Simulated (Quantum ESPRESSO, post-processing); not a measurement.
# 2H-WS2, 1 layer: k-mesh convergence, part 3 of 3

Wanted: the cheapest sound input for 2H-WS2, 1 layer, from a series that sets result against time.

Quantum ESPRESSO 7.5; plane-wave DFT, PBE, GBRV ultrasoft pseudopotentials.

So far. Step 5 (Ground state: 9×9×1 points): Counted from each run's own zero (the valence top), the vacuum level differs from the first run's by -24 meV. Step 6 (SCF with pw.x: 6×6×1 points): Counted from each run's own zero (the valence top), the vacuum level differs from the first run's by -26 meV.

## 7. SCF with pw.x: 4×4×1 points

Input file c5.in:

```
&control
  prefix = 'c5'
  outdir = './out'
  pseudo_dir = './pseudo'
  calculation = 'scf'
  tprnfor = .true.
/
&system
  ibrav = 0
  nat = 3
  ntyp = 2
  ecutwfc = 40
  ecutrho = 200
  occupations = 'smearing'
  smearing = 'fd'
  degauss = 0.004
  assume_isolated = 'esm'
  esm_bc = 'bc1'
/
&electrons
  conv_thr = 1e-07
  mixing_beta = 0.4
  electron_maxstep = 120
  mixing_mode = 'local-TF'
/
ATOMIC_SPECIES
  S   32.0600  s_pbe_v1.4.uspp.F.UPF
  W   183.8400  w_pbe_v1.2.uspp.F.UPF
CELL_PARAMETERS angstrom
  3.18000000000000 0.00000000000000 0.00000000000000
  -1.59000000000000 2.75396078403451 0.00000000000000
  0.00000000000000 0.00000000000000 20.47562023241895
ATOMIC_POSITIONS crystal
  S   0.333333333333 0.666666666667 -0.084872159988
  W   0.000000000000 0.000000000000 0.000000000000
  S   0.333333333333 0.666666666667 0.084872159988
K_POINTS automatic
  4 4 1 0 0 0
```

Run with:

```sh
OMP_NUM_THREADS=1 mpirun -n 4 pw.x -nk 1 -in c5.in > c5.out
```

The program printed:

```text
[banner, memory and clock lines left out]
Program PWSCF v.7.5 starts
[...]
Message from routine setup:
[...]
number of electrons       =        26.00
     number of Kohn-Sham states=           17
     kinetic-energy cutoff     =      40.0000  Ry
     charge density cutoff     =     200.0000  Ry
[...]
number of k points=     4  Fermi-Dirac smearing, width (Ry)=  0.0040
[...]
Dense  grid:    57961 G-vectors     FFT dimensions: (  27,  27, 180)
[...]
negative rho (up, down):  6.619E-02 0.000E+00
     Starting wfcs are   21 randomized atomic wfcs
[...]
negative rho (up, down):  6.559E-02 0.000E+00
[...]
estimated scf accuracy    <       0.10133378 Ry
[...]
negative rho (up, down):  6.604E-02 0.000E+00
[...]
estimated scf accuracy    <       0.04401426 Ry
[...]
negative rho (up, down):  6.936E-02 0.000E+00
[...]
estimated scf accuracy    <       0.01860076 Ry
[...]
negative rho (up, down):  6.920E-02 0.000E+00
[...]
estimated scf accuracy    <       0.00269538 Ry
[...]
negative rho (up, down):  6.848E-02 0.000E+00
[...]
estimated scf accuracy    <       0.00317072 Ry
[...]
negative rho (up, down):  6.823E-02 0.000E+00
[...]
estimated scf accuracy    <       0.00135441 Ry
[...]
negative rho (up, down):  6.821E-02 0.000E+00
[...]
estimated scf accuracy    <       0.00369357 Ry
[...]
negative rho (up, down):  6.824E-02 0.000E+00
[...]
estimated scf accuracy    <       0.00214286 Ry
[...]
negative rho (up, down):  6.805E-02 0.000E+00
[...]
estimated scf accuracy    <       0.00062362 Ry
[...]
negative rho (up, down):  6.839E-02 0.000E+00
[...]
estimated scf accuracy    <       0.00023172 Ry
[...]
negative rho (up, down):  6.871E-02 0.000E+00
[...]
estimated scf accuracy    <       0.00016947 Ry
[...]
negative rho (up, down):  6.923E-02 0.000E+00
[...]
estimated scf accuracy    <       0.00029636 Ry
[...]
negative rho (up, down):  6.924E-02 0.000E+00
[...]
estimated scf accuracy    <       0.00006487 Ry
[...]
negative rho (up, down):  6.904E-02 0.000E+00
[...]
estimated scf accuracy    <       0.00002001 Ry
[...]
negative rho (up, down):  6.898E-02 0.000E+00
[...]
estimated scf accuracy    <       0.00000400 Ry
[...]
negative rho (up, down):  6.897E-02 0.000E+00
[...]
estimated scf accuracy    <       0.00000481 Ry
[...]
negative rho (up, down):  6.897E-02 0.000E+00
[...]
estimated scf accuracy    <       0.00000260 Ry
[...]
negative rho (up, down):  6.896E-02 0.000E+00
[...]
estimated scf accuracy    <       0.00000069 Ry
[...]
negative rho (up, down):  6.895E-02 0.000E+00
[...]
estimated scf accuracy    <       0.00000057 Ry
[...]
negative rho (up, down):  6.895E-02 0.000E+00
[...]
the Fermi energy is    -4.9140 ev
!    total energy              =    -207.48396427 Ry
     estimated scf accuracy    <       0.00000008 Ry
     smearing contrib. (-TS)   =      -0.00000000 Ry
     internal energy E=F+TS    =    -207.48396427 Ry
[...]
one-electron contribution =     726.18501709 Ry
     hartree contribution      =    -368.14990670 Ry
     xc contribution           =     -57.93028037 Ry
     ewald contribution        =    -507.58879429 Ry
     convergence has been achieved in  20 iterations
     negative rho (up, down):  6.895E-02 0.000E+00
[...]
Total force =     0.145430     Total SCF correction =     0.000598
[...]
```

The job ended after 15 s (4 MPI ranks of Intel Xeon Platinum 8488C (Sapphire Rapids), shared host; peak memory 0.58 GiB; 61 s of CPU time).

Numbers from this step:

| Property | Result |
| --- | --- |
| free energy | -2822.9631 eV |
| Fermi energy | -4.914 eV |
| valence top, on the run's zero | -5.978 eV |
| conduction bottom, on the run's zero | -3.848 eV |
| gap by band count | 2.130 eV |
| vacuum line at the lower end of the cell, over the valence top | 5.978 eV |
| vacuum line at the upper end of the cell, over the valence top | 5.978 eV |

The program's own clock; routines nest. Time by routine:

| routine | wall time (s) | calls |
| --- | --- | --- |
| PWSCF | 14.73 | 1 |
| electrons | 13.06 | 1 |
| sum_band | 4.61 | 21 |
| newd | 3.88 | 21 |
| c_bands | 3.24 | 21 |
| cegterg | 2.99 | 84 |
| h_psi | 2.23 | 456 |
| fftw | 1.94 | 10280 |
| vloc_psi | 1.88 | 456 |
| mix_rho | 1.18 | 21 |
| init_run | 1.1 | 1 |
| ffts | 0.79 | 2095 |
| hinit0 | 0.44 | 1 |
| v_of_rho | 0.32 | 21 |

Counted from each run's own zero (the valence top), the vacuum level differs from the first run's by +409 meV.

## 8. The series side by side

All levels:

```
         level  vacuum level over the valence top (eV)  its change from the first (meV)  energy from the first (meV an atom)  SCF iterations  wall time (s)  peak memory (GiB)  CPU time (s)
23×23×1 points                                   5.569                                0                                    0              26          68.59               0.76         273.3
17×17×1 points                                   5.585                            15.79                             -8.62e-4              21          44.43               0.73         176.6
12×12×1 points                                   5.548                           -21.55                             -0.02723              23          31.24               0.69           124
  9×9×1 points                                   5.546                           -23.78                              0.06057              18          24.13               0.66         95.64
  6×6×1 points                                   5.544                           -25.53                               0.7897              19          17.32               0.43         68.37
  4×4×1 points                                   5.978                            408.9                                -9.05              20          15.48               0.58          60.9
```

## 9. What came out

- vacuum level over the valence top of the mesh, 23×23×1 points: 5.569 eV
- vacuum level over the valence top of the mesh, 17×17×1 points: 5.585 eV
- vacuum level over the valence top of the mesh, 12×12×1 points: 5.548 eV
- vacuum level over the valence top of the mesh, 9×9×1 points: 5.546 eV
- vacuum level over the valence top of the mesh, 6×6×1 points: 5.544 eV
- vacuum level over the valence top of the mesh, 4×4×1 points: 5.978 eV

**Reading.** The vacuum level over the valence top of the mesh, 17×17×1 points is 5.585 eV. Over the series the energy moves by up to 9.05 meV an atom and the vacuum level by up to 409 meV. The finest mesh is no multiple of three and misses K, where sheets of this type often have their valence top, so it is no sound reference for this level: compare the meshes that hold K among themselves. The times come from a shared host and are rough. Peak memory is sampled during the run and can miss the peak. The geometry is as built, not relaxed.

[Logs are printed without paths, hosts, clocks, repeated set-up lines and the standing remarks that a program may print on its own settings, such as how far it seeks lower states.]

[Hosts, paths, dates, database ids (printed as entryN), source tags and the programs' standing remarks are cut or masked in the printed files.]

[Maps of the electrostatic potential energy from the unnamed code leave out the sawtooth potential of an applied field or a dipole correction, so their vacuum need not be flat; planar profiles and work functions include it.]
